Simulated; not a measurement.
**Simulated STM of 1T-VS2, 3 layers, AB**

Aim: Tersoff-Hamann images and vacuum spectra of 1T-VS2, 3 layers, AB.

Program: an electronic-structure code. Level of theory: plane-wave DFT, PBE-D4, built-in PAW, in the first sound run; inputs show where later runs differ. Results are calculated unless marked as measured.

**1. Starting point**

The cell holds 9 atoms: 6 S and 3 V. Cell: a = 3.170 Å, b = 3.170 Å, c = 62.445 Å, α = 90.0°, β = 90.0°, γ = 120.0°. Vacuum lies along c.

**2. Relaxation**

The starting cell is a guess, so the in-plane lattice and the atoms are relaxed first, with the slab cut off from its images along the normal.

input.yaml reads:

```yaml
crystal:
  lattice:
    - [3.17, 0.0, 0.0]
    - [-1.585, 2.74530053, 0.0]
    - [0.0, 0.0, 62.4454771056]
  atoms:
    - { symbol: S, position: [0.6666666667, 0.3333333333, 0.3739262006] }
    - { symbol: V, position: [0.0, 0.0, 0.3999368304], spin: 1.0 }
    - { symbol: S, position: [0.3333333333, 0.6666666667, 0.4259474601] }
    - { symbol: S, position: [0.0, 0.0, 0.4739893702] }
    - { symbol: V, position: [0.3333333333, 0.6666666667, 0.5], spin: 1.0 }
    - { symbol: S, position: [0.6666666667, 0.3333333333, 0.5260106298] }
    - { symbol: S, position: [0.6666666667, 0.3333333333, 0.5740525399] }
    - { symbol: V, position: [0.0, 0.0, 0.6000631696], spin: 1.0 }
    - { symbol: S, position: [0.3333333333, 0.6666666667, 0.6260737994] }
  periodic: [true, true, false]
magnetization:
  spin_polarized: true
kpoints:
  mp_grid: { grid: [10, 10, 1] }
hamiltonian:
  xc: pbe
  dispersion: d4
scf:
  occupations: { method: fermi_dirac, width: 0.05 }
  convergence: { dr2_threshold: 1.0e-09 }
relax:
  f_tol: 0.015
  max_steps: 90
  cell: {}
output:
  write_potential: true
  write_density: true
  volumetric_format: npy
```

Started as:

```sh
> dft run input.yaml --threads 4 --pin off --max-ram 6144MiB --backend cpu --events-out ev --progress --plain --runs-dir out
```

The runs that follow: band densities for the images; varying the input; the same run with other settings. Settings of the main run: cutoff 420 eV, 24×24×1 k-mesh, Fermi-Dirac occupations, smearing width 0.05 eV, collinear spin, surface 1T-VS2, 3 layers, AB, biases (-0.8, -2, -3, 0.8, 2, 3) V, heights (3, 5) Å, starting moments -0.01 0.29 -0.01 0.01 -0.23 0.01 -0.01 0.28 -0.01 μB.

In doubt: warnings of the run leave room for a lower electronic state (in some of the runs), so energies may not be the lowest and differences between runs may mislead.

**Question.** What will these runs give for the filled states, sample bias -3 V, setpoint the mean density at 3 Å; and empty states, sample bias +3 V, setpoint the mean density at 5 Å?

The bright spots lie over S in the filled states and over S or, by bias and height, over a site between the upper atoms in the empty states, with corrugations from 0.012 to 0.37 Å. Between 3 and 5 Å the density falls as exp(−2κz) with κ from 1.07 to 1.40 Å⁻¹, so the current drops by a factor of 8.6 to 17 per ångström. The Tersoff-Hamann model takes an s-wave tip and leaves out forces between tip and sample.

| Property | Result |
| --- | --- |
| work function | 5.51 eV |
| filled states, sample bias -0.8 V, setpoint the mean density at 3 Å | corrugation 0.34 Å, highest over S |
| filled states, sample bias -0.8 V, setpoint the mean density at 5 Å | corrugation 0.054 Å, highest over S |
| filled states, sample bias -2 V, setpoint the mean density at 5 Å | corrugation 0.046 Å, highest over S |
| filled states, sample bias -3 V, setpoint the mean density at 3 Å | corrugation 0.37 Å, highest over S |
| filled states, sample bias -3 V, setpoint the mean density at 5 Å | corrugation 0.061 Å, highest over S |
| empty states, sample bias +0.8 V, setpoint the mean density at 3 Å | corrugation 0.33 Å, highest over S |
| empty states, sample bias +0.8 V, setpoint the mean density at 5 Å | corrugation 0.052 Å, highest over S |
| empty states, sample bias +2 V, setpoint the mean density at 3 Å | corrugation 0.13 Å, highest over S |
| empty states, sample bias +3 V, setpoint the mean density at 3 Å | corrugation 0.092 Å, highest 1.8 Å off the nearest upper atom (S) |
| empty states, sample bias +3 V, setpoint the mean density at 5 Å | corrugation 0.012 Å, highest 1.8 Å off the nearest upper atom (S) |

The magnetic order is the one reached from the typed start; other orders were not compared.

Wall times in the study that this comes from, which may hold more runs than are used here (PBE-D4, spin-polarised, VS2, 9 atoms, cutoff 420 eV), all on 4 threads of Arm Neoverse V1, shared host:

| run | k-mesh | wall time |
| --- | --- | --- |
| cell relaxation | 10×10×1 | 3.4 min |
| SCF and DOS | 24×24×1 | 2.3 min |
| SCF (altered settings) | 6×6×1 | 65 s |
| SCF (altered settings) | 24×24×1 | 1.9 min |

[Logs are printed without paths, hosts, clocks, repeated set-up lines and the standing remarks that a program may print on its own settings, such as how far it seeks lower states.]

[Hosts, paths, dates, database ids (printed as entryN), source tags and the programs' standing remarks are cut or masked in the printed files.]
